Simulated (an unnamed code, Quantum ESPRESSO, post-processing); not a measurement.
# Charging Cu(100), 5 layers, part 3 of 5

Wanted: the capacitance of Cu(100), 5 layers by the effective screening medium.

Quantum ESPRESSO 7.5; plane-wave DFT, PBE, GBRV ultrasoft pseudopotentials; geometry by the unnamed code with PAW datasets.

So far. Step 3 (Ground state: charge -0.0195 e): Gauss's law asks for a slope of 180.95 q/A = -0.542 eV/Å in the gap; the run gives -0.539. Step 4 (Self-consistent run: charge -0.0098 e): The electrode's potential over the Fermi level goes from 2.597 to 3.500 eV, the far face's from 4.451 to 4.458 eV.

## Step 5: SCF with pw.x

q2.in

```
&control
  prefix = 'q2'
  outdir = './out'
  pseudo_dir = './pseudo'
  calculation = 'scf'
  tprnfor = .true.
/
&system
  ibrav = 0
  nat = 5
  ntyp = 1
  ecutwfc = 40
  ecutrho = 200
  occupations = 'smearing'
  smearing = 'mv'
  degauss = 0.02
  assume_isolated = 'esm'
  esm_bc = 'bc3'
  tot_charge = 0.0
/
&electrons
  conv_thr = 1e-08
  mixing_beta = 0.4
  electron_maxstep = 120
  mixing_mode = 'local-TF'
  startingpot = 'file'
/
ATOMIC_SPECIES
  Cu  63.5460  cu_pbe_v1.2.uspp.F.UPF
CELL_PARAMETERS angstrom
  2.55265548010000 0.00000000000000 0.00000000000000
  0.00000000000000 2.55265548010000 0.00000000000000
  0.00000000000000 0.00000000000000 22.22000000000000
ATOMIC_POSITIONS crystal
  Cu  0.000000000000 0.000000000000 -0.049761227047
  Cu  0.500000000000 0.500000000000 0.031471896253
  Cu  0.000000000000 0.000000000000 0.112705019553
  Cu  0.500000000000 0.500000000000 0.195136267687
  Cu  0.000000000000 0.000000000000 0.274783729297
K_POINTS automatic
  10 10 1 0 0 0
```

Started as:

```console
$ cp -r out/q1.save out/q2.save
$ OMP_NUM_THREADS=1 mpirun -n 4 pw.x -nk 4 -in q2.in > q2.out
```

Output:

```text
[banner, memory and clock lines left out]
Program PWSCF v.7.5 starts
[...]
Message from routine setup:
[...]
number of electrons       =        95.00
     number of Kohn-Sham states=           58
     kinetic-energy cutoff     =      40.0000  Ry
     charge density cutoff     =     200.0000  Ry
[...]
number of k points=    21  Marzari-Vanderbilt smearing, width (Ry)=  0.0200
[...]
Dense  grid:    46657 G-vectors     FFT dimensions: (  24,  24, 192)
[...]
The initial density is read from file :
[...]
negative rho (up, down):  7.173E-05 0.000E+00
     Starting wfcs are   65 randomized atomic wfcs
[...]
negative rho (up, down):  6.830E-05 0.000E+00
[...]
estimated scf accuracy    <       0.31233136 Ry
[...]
negative rho (up, down):  1.021E-04 0.000E+00
[...]
estimated scf accuracy    <       0.08298003 Ry
[...]
negative rho (up, down):  4.373E-05 0.000E+00
[...]
estimated scf accuracy    <       0.00190625 Ry
[...]
negative rho (up, down):  6.300E-06 0.000E+00
[...]
estimated scf accuracy    <       0.00131439 Ry
[...]
negative rho (up, down):  4.398E-07 0.000E+00
[...]
estimated scf accuracy    <       0.00087671 Ry
[...]
negative rho (up, down):  1.744E-07 0.000E+00
[...]
estimated scf accuracy    <       0.00019819 Ry
[...]
negative rho (up, down):  1.089E-07 0.000E+00
[...]
estimated scf accuracy    <       0.00007250 Ry
[...]
negative rho (up, down):  1.457E-07 0.000E+00
[...]
estimated scf accuracy    <       0.00005860 Ry
[...]
negative rho (up, down):  3.953E-07 0.000E+00
[...]
estimated scf accuracy    <       0.00003932 Ry
[...]
negative rho (up, down):  2.859E-06 0.000E+00
[...]
estimated scf accuracy    <       0.00003112 Ry
[...]
negative rho (up, down):  1.536E-05 0.000E+00
[...]
estimated scf accuracy    <       0.00001339 Ry
[...]
negative rho (up, down):  4.501E-05 0.000E+00
[...]
estimated scf accuracy    <       0.00000112 Ry
[...]
negative rho (up, down):  5.260E-05 0.000E+00
[...]
estimated scf accuracy    <       0.00000132 Ry
[...]
negative rho (up, down):  8.246E-05 0.000E+00
[...]
estimated scf accuracy    <       0.00000032 Ry
[...]
negative rho (up, down):  7.189E-05 0.000E+00
[...]
estimated scf accuracy    <       0.00000030 Ry
[...]
negative rho (up, down):  7.530E-05 0.000E+00
[...]
the Fermi energy is    -4.4331 ev
!    total energy              =   -2018.82304295 Ry
     estimated scf accuracy    <          9.9E-09 Ry
     smearing contrib. (-TS)   =      -0.00058591 Ry
     internal energy E=F+TS    =   -2018.82245704 Ry
[...]
one-electron contribution = -132495.86978103 Ry
     hartree contribution      =   66234.03034636 Ry
     xc contribution           =    -193.96669225 Ry
     ewald contribution        =   64436.98366989 Ry
     convergence has been achieved in  16 iterations
     negative rho (up, down):  7.530E-05 0.000E+00
[...]
Total force =     0.010464     Total SCF correction =     0.001085
[...]
```

Numbers from this step:

* Fermi energy: -4.433 eV
* vacuum line at the lower end of the cell, over the Fermi level: 4.451 eV
* slope of the potential above: 0.001374 eV/Å
* vacuum line at the upper end of the cell, over the Fermi level: 4.434 eV

The run needed 16 iterations to bring the estimated error under 1e-08 Ry.

The electrode's potential over the Fermi level goes from 3.500 to 4.434 eV, the far face's from 4.458 to 4.451 eV.

## Step 6: Ground state: charge 0.0098 e

q3.in, as its differences from the input of step 5:

```diff
@@ -1,3 +1,3 @@
 &control
-  prefix = 'q2'
+  prefix = 'q3'
   outdir = './out'
@@ -18,3 +18,3 @@
   esm_bc = 'bc3'
-  tot_charge = 0.0
+  tot_charge = 0.0098
 /
```

Started as:

```console
$ cp -r out/q2.save out/q3.save
$ OMP_NUM_THREADS=1 mpirun -n 4 pw.x -nk 4 -in q3.in > q3.out
```

Output:

```text
[banner, memory and clock lines left out]
Program PWSCF v.7.5 starts
[...]
Message from routine setup:
[...]
number of electrons       =        94.99
     number of Kohn-Sham states=           57
     kinetic-energy cutoff     =      40.0000  Ry
     charge density cutoff     =     200.0000  Ry
[...]
number of k points=    21  Marzari-Vanderbilt smearing, width (Ry)=  0.0200
[...]
Dense  grid:    46657 G-vectors     FFT dimensions: (  24,  24, 192)
[...]
The initial density is read from file :
[...]
negative rho (up, down):  7.529E-05 0.000E+00
     Starting wfcs are   65 randomized atomic wfcs
[...]
negative rho (up, down):  6.731E-05 0.000E+00
[...]
estimated scf accuracy    <       0.31058460 Ry
[...]
negative rho (up, down):  1.725E-04 0.000E+00
[...]
estimated scf accuracy    <       0.08407716 Ry
[...]
negative rho (up, down):  9.527E-05 0.000E+00
[...]
estimated scf accuracy    <       0.00266668 Ry
[...]
negative rho (up, down):  8.914E-06 0.000E+00
[...]
estimated scf accuracy    <       0.00153509 Ry
[...]
negative rho (up, down):  4.122E-07 0.000E+00
[...]
estimated scf accuracy    <       0.00088122 Ry
[...]
negative rho (up, down):  1.726E-07 0.000E+00
[...]
estimated scf accuracy    <       0.00029205 Ry
[...]
negative rho (up, down):  1.365E-07 0.000E+00
[...]
estimated scf accuracy    <       0.00010032 Ry
[...]
negative rho (up, down):  1.443E-07 0.000E+00
[...]
estimated scf accuracy    <       0.00007274 Ry
[...]
negative rho (up, down):  6.212E-07 0.000E+00
[...]
estimated scf accuracy    <       0.00004328 Ry
[...]
negative rho (up, down):  3.369E-06 0.000E+00
[...]
estimated scf accuracy    <       0.00003204 Ry
[...]
negative rho (up, down):  1.253E-05 0.000E+00
[...]
estimated scf accuracy    <       0.00001142 Ry
[...]
negative rho (up, down):  5.256E-05 0.000E+00
[...]
estimated scf accuracy    <       0.00000140 Ry
[...]
negative rho (up, down):  5.650E-05 0.000E+00
[...]
estimated scf accuracy    <       0.00000063 Ry
[...]
negative rho (up, down):  7.644E-05 0.000E+00
[...]
estimated scf accuracy    <       0.00000012 Ry
[...]
negative rho (up, down):  7.123E-05 0.000E+00
[...]
estimated scf accuracy    <       0.00000009 Ry
[...]
negative rho (up, down):  7.599E-05 0.000E+00
[...]
estimated scf accuracy    <       0.00000001 Ry
[...]
negative rho (up, down):  7.865E-05 0.000E+00
[...]
the Fermi energy is    -5.3856 ev
!    total energy              =   -2018.81907825 Ry
     estimated scf accuracy    <          3.3E-09 Ry
     smearing contrib. (-TS)   =      -0.00049789 Ry
     internal energy E=F+TS    =   -2018.81858036 Ry
[...]
one-electron contribution = -132489.25397087 Ry
     hartree contribution      =   66227.41550945 Ry
     xc contribution           =    -193.96378884 Ry
     ewald contribution        =   64436.98366989 Ry
     convergence has been achieved in  17 iterations
     negative rho (up, down):  7.865E-05 0.000E+00
[...]
Total force =     0.010325     Total SCF correction =     0.000671
[...]
```

Numbers from this step:

```
Fermi energy                                                   : -5.386 eV
vacuum line at the lower end of the cell, over the Fermi level : 4.453 eV
slope of the potential above                                   : 0.2731 eV/Å
vacuum line at the upper end of the cell, over the Fermi level : 5.386 eV
```

The electrode's potential over the Fermi level goes from 4.434 to 5.386 eV, the far face's from 4.451 to 4.453 eV.

## Step 7: Self-consistent run: charge 0.0195 e

q4.in, as its differences from the input of step 6:

```diff
@@ -1,3 +1,3 @@
 &control
-  prefix = 'q3'
+  prefix = 'q4'
   outdir = './out'
@@ -18,3 +18,3 @@
   esm_bc = 'bc3'
-  tot_charge = 0.0098
+  tot_charge = 0.0195
 /
```

Started as:

```console
$ cp -r out/q3.save out/q4.save
$ OMP_NUM_THREADS=1 mpirun -n 4 pw.x -nk 4 -in q4.in > q4.out
```

Output:

```text
[banner, memory and clock lines left out]
Program PWSCF v.7.5 starts
[...]
Message from routine setup:
[...]
number of electrons       =        94.98
     number of Kohn-Sham states=           57
     kinetic-energy cutoff     =      40.0000  Ry
     charge density cutoff     =     200.0000  Ry
[...]
number of k points=    21  Marzari-Vanderbilt smearing, width (Ry)=  0.0200
[...]
Dense  grid:    46657 G-vectors     FFT dimensions: (  24,  24, 192)
[...]
The initial density is read from file :
[...]
negative rho (up, down):  7.865E-05 0.000E+00
     Starting wfcs are   65 randomized atomic wfcs
[...]
negative rho (up, down):  8.451E-05 0.000E+00
[...]
estimated scf accuracy    <       0.29856701 Ry
[...]
negative rho (up, down):  1.181E-04 0.000E+00
[...]
estimated scf accuracy    <       0.08164847 Ry
[...]
negative rho (up, down):  5.348E-05 0.000E+00
[...]
estimated scf accuracy    <       0.00181074 Ry
[...]
negative rho (up, down):  7.898E-06 0.000E+00
[...]
estimated scf accuracy    <       0.00117674 Ry
[...]
negative rho (up, down):  5.494E-07 0.000E+00
[...]
estimated scf accuracy    <       0.00080672 Ry
[...]
negative rho (up, down):  2.083E-07 0.000E+00
[...]
estimated scf accuracy    <       0.00022079 Ry
[...]
negative rho (up, down):  1.650E-07 0.000E+00
[...]
estimated scf accuracy    <       0.00006511 Ry
[...]
negative rho (up, down):  1.773E-07 0.000E+00
[...]
estimated scf accuracy    <       0.00005562 Ry
[...]
negative rho (up, down):  3.562E-07 0.000E+00
[...]
estimated scf accuracy    <       0.00003616 Ry
[...]
negative rho (up, down):  3.225E-06 0.000E+00
[...]
estimated scf accuracy    <       0.00003304 Ry
[...]
negative rho (up, down):  1.838E-05 0.000E+00
[...]
estimated scf accuracy    <       0.00001651 Ry
[...]
negative rho (up, down):  3.569E-05 0.000E+00
[...]
estimated scf accuracy    <       0.00000120 Ry
[...]
negative rho (up, down):  5.705E-05 0.000E+00
[...]
estimated scf accuracy    <       0.00000063 Ry
[...]
negative rho (up, down):  8.649E-05 0.000E+00
[...]
estimated scf accuracy    <       0.00000020 Ry
[...]
negative rho (up, down):  7.384E-05 0.000E+00
[...]
estimated scf accuracy    <       0.00000046 Ry
[...]
negative rho (up, down):  7.803E-05 0.000E+00
[...]
estimated scf accuracy    <       0.00000002 Ry
[...]
negative rho (up, down):  8.176E-05 0.000E+00
[...]
the Fermi energy is    -6.3431 ev
!    total energy              =   -2018.81463023 Ry
     estimated scf accuracy    <          8.7E-09 Ry
     smearing contrib. (-TS)   =      -0.00040960 Ry
     internal energy E=F+TS    =   -2018.81422063 Ry
[...]
one-electron contribution = -132482.59910825 Ry
     hartree contribution      =   66220.76186537 Ry
     xc contribution           =    -193.96064765 Ry
     ewald contribution        =   64436.98366989 Ry
     convergence has been achieved in  17 iterations
     negative rho (up, down):  8.176E-05 0.000E+00
[...]
Total force =     0.010389     Total SCF correction =     0.000962
[...]
```

Read from the output:

- Fermi energy: -6.343 eV
- vacuum line at the lower end of the cell, over the Fermi level: 4.455 eV
- slope of the potential above: 0.5423 eV/Å
- vacuum line at the upper end of the cell, over the Fermi level: 6.344 eV

The electrode's potential over the Fermi level goes from 5.386 to 6.344 eV, the far face's from 4.453 to 4.455 eV.

## Step 8: Self-consistent run: charge 0.0391 e

q5.in, as its differences from the input of step 7:

```diff
@@ -1,3 +1,3 @@
 &control
-  prefix = 'q4'
+  prefix = 'q5'
   outdir = './out'
@@ -18,3 +18,3 @@
   esm_bc = 'bc3'
-  tot_charge = 0.0195
+  tot_charge = 0.0391
 /
```

Started as:

```console
$ cp -r out/q4.save out/q5.save
$ OMP_NUM_THREADS=1 mpirun -n 4 pw.x -nk 4 -in q5.in > q5.out
```

Output:

```text
[banner, memory and clock lines left out]
Program PWSCF v.7.5 starts
[...]
Message from routine setup:
[...]
number of electrons       =        94.96
     number of Kohn-Sham states=           57
     kinetic-energy cutoff     =      40.0000  Ry
     charge density cutoff     =     200.0000  Ry
[...]
number of k points=    21  Marzari-Vanderbilt smearing, width (Ry)=  0.0200
[...]
Dense  grid:    46657 G-vectors     FFT dimensions: (  24,  24, 192)
[...]
The initial density is read from file :
[...]
negative rho (up, down):  8.175E-05 0.000E+00
     Starting wfcs are   65 randomized atomic wfcs
[...]
negative rho (up, down):  1.902E-04 0.000E+00
[...]
estimated scf accuracy    <       1.04134607 Ry
[...]
negative rho (up, down):  4.671E-04 0.000E+00
[...]
estimated scf accuracy    <       0.32299618 Ry
[...]
negative rho (up, down):  2.856E-04 0.000E+00
[...]
estimated scf accuracy    <       0.00955709 Ry
[...]
negative rho (up, down):  3.203E-05 0.000E+00
[...]
estimated scf accuracy    <       0.00429107 Ry
[...]
negative rho (up, down):  2.046E-07 0.000E+00
[...]
estimated scf accuracy    <       0.00315805 Ry
[...]
negative rho (up, down):  2.454E-08 0.000E+00
[...]
estimated scf accuracy    <       0.00138508 Ry
[...]
estimated scf accuracy    <       0.00019005 Ry
[...]
estimated scf accuracy    <       0.00011229 Ry
[...]
negative rho (up, down):  6.114E-06 0.000E+00
[...]
estimated scf accuracy    <       0.00010637 Ry
[...]
negative rho (up, down):  2.390E-06 0.000E+00
[...]
estimated scf accuracy    <       0.00039467 Ry
[...]
negative rho (up, down):  9.354E-07 0.000E+00
[...]
estimated scf accuracy    <       0.00013491 Ry
[...]
negative rho (up, down):  1.297E-05 0.000E+00
[...]
estimated scf accuracy    <       0.00001686 Ry
[...]
negative rho (up, down):  2.839E-05 0.000E+00
[...]
estimated scf accuracy    <       0.00001084 Ry
[...]
negative rho (up, down):  8.026E-05 0.000E+00
[...]
estimated scf accuracy    <       0.00000316 Ry
[...]
negative rho (up, down):  7.492E-05 0.000E+00
[...]
estimated scf accuracy    <       0.00000039 Ry
[...]
negative rho (up, down):  7.779E-05 0.000E+00
[...]
estimated scf accuracy    <       0.00000016 Ry
[...]
negative rho (up, down):  8.235E-05 0.000E+00
[...]
estimated scf accuracy    <       0.00000004 Ry
[...]
negative rho (up, down):  8.720E-05 0.000E+00
[...]
the Fermi energy is    -8.3180 ev
!    total energy              =   -2018.80378191 Ry
     estimated scf accuracy    <          9.5E-09 Ry
     smearing contrib. (-TS)   =      -0.00022432 Ry
     internal energy E=F+TS    =   -2018.80355759 Ry
[...]
one-electron contribution = -132468.86553116 Ry
     hartree contribution      =   66207.03262410 Ry
     xc contribution           =    -193.95432042 Ry
     ewald contribution        =   64436.98366989 Ry
     convergence has been achieved in  18 iterations
     negative rho (up, down):  8.720E-05 0.000E+00
[...]
Total force =     0.010551     Total SCF correction =     0.000781
[...]
```

Read from the output:

```
Fermi energy                                                   : -8.318 eV
slope of the potential above                                   : 1.086 eV/Å
vacuum line at the upper end of the cell, over the Fermi level : 8.319 eV
```

The electrode's potential over the Fermi level goes from 6.344 to 8.319 eV, the far face's from 4.455 to 4.455 eV.

Gauss's law asks for a slope of 180.95 q/A = 1.086 eV/Å in the gap; the run gives 1.086.

Each curve counts from the Fermi level of its own run.

The potential energy (potential at -0.0195 e) oscillates, so the rows of the table below give means over windows of 1.85 Å about each position, cut where the curve ends. Its maxima inside the range that stand out by 2 % of the span (Å: eV): -0.2: -1.69, 1.6: -1.75, 3.5: -1.59, 5.2: -2.01, 8.2: 3.94. Its minima: -1.2: -20.3, 0.7: -20.7, 2.5: -20.5, 4.3: -20.5, 6.1: -20.4.

The runs together. The potential energy by z; means over each step:

```
 z (Å)  potential at -0.0195 e (eV)  potential at -0.0098 e (eV)  potential at 0 e (eV)  potential at 0.0098 e (eV)  potential at 0.0195 e (eV)  potential at 0.0391 e (eV)
-10.18                         4.45                         4.46                   4.45                        4.45                        4.46                        4.46
 -8.33                         4.45                         4.46                   4.45                        4.45                        4.46                        4.46
 -6.48                         4.45                         4.46                   4.45                        4.45                        4.45                        4.45
 -4.63                         4.44                         4.45                   4.44                        4.44                        4.44                        4.45
 -2.79                         3.33                         3.34                   3.33                        3.34                        3.34                        3.34
 -0.94                        -9.66                        -9.65                  -9.66                       -9.65                       -9.65                       -9.65
  0.91                        -10.0                        -10.0                  -10.0                       -10.0                       -10.0                       -10.0
  2.76                        -9.90                        -9.89                  -9.89                       -9.89                       -9.88                       -9.88
  4.61                        -10.2                        -10.2                  -10.2                       -10.2                       -10.1                       -10.1
  6.46                        -8.51                        -8.51                  -8.50                       -8.50                       -8.50                       -8.48
  8.31                         3.75                         3.94                   4.15                        4.37                        4.60                        5.09
 10.16                         3.13                         3.77                   4.43                        5.11                        5.80                        7.24
```

## Step 9: Potential against charge, and the capacitance

Read from the output:

| Item | Value |
| --- | --- |
| mean capacitance (straight-line fit) | 2.516 μF/cm² |
| effective gap ε₀/C | 3.519 Å |

Table of electrode's potential less the Fermi level by charge of the slab:

```
charge of the slab (1e13 e/cm²)  electrode's potential less the Fermi level (eV)
                          -2.99                                             2.60
                          -1.50                                             3.50
                           0.00                                             4.43
                           1.50                                             5.39
                           2.99                                             6.34
                           6.00                                             8.32
```

Table of differential capacitance by charge of the slab:

```
charge of the slab (1e13 e/cm²)  differential capacitance (μF/cm²)
                          -2.25                               2.64
                          -0.75                               2.58
                           0.75                               2.53
                           2.25                               2.49
                           4.50                               2.44
```

(Continued in part 4 of 5.)

[Logs are printed without paths, hosts, clocks, repeated set-up lines and the standing remarks that a program may print on its own settings, such as how far it seeks lower states.]

[Hosts, paths, dates, database ids (printed as entryN), source tags and the programs' standing remarks are cut or masked in the printed files.]

[Maps of the electrostatic potential energy from the unnamed code leave out the sawtooth potential of an applied field or a dipole correction, so their vacuum need not be flat; planar profiles and work functions include it.]
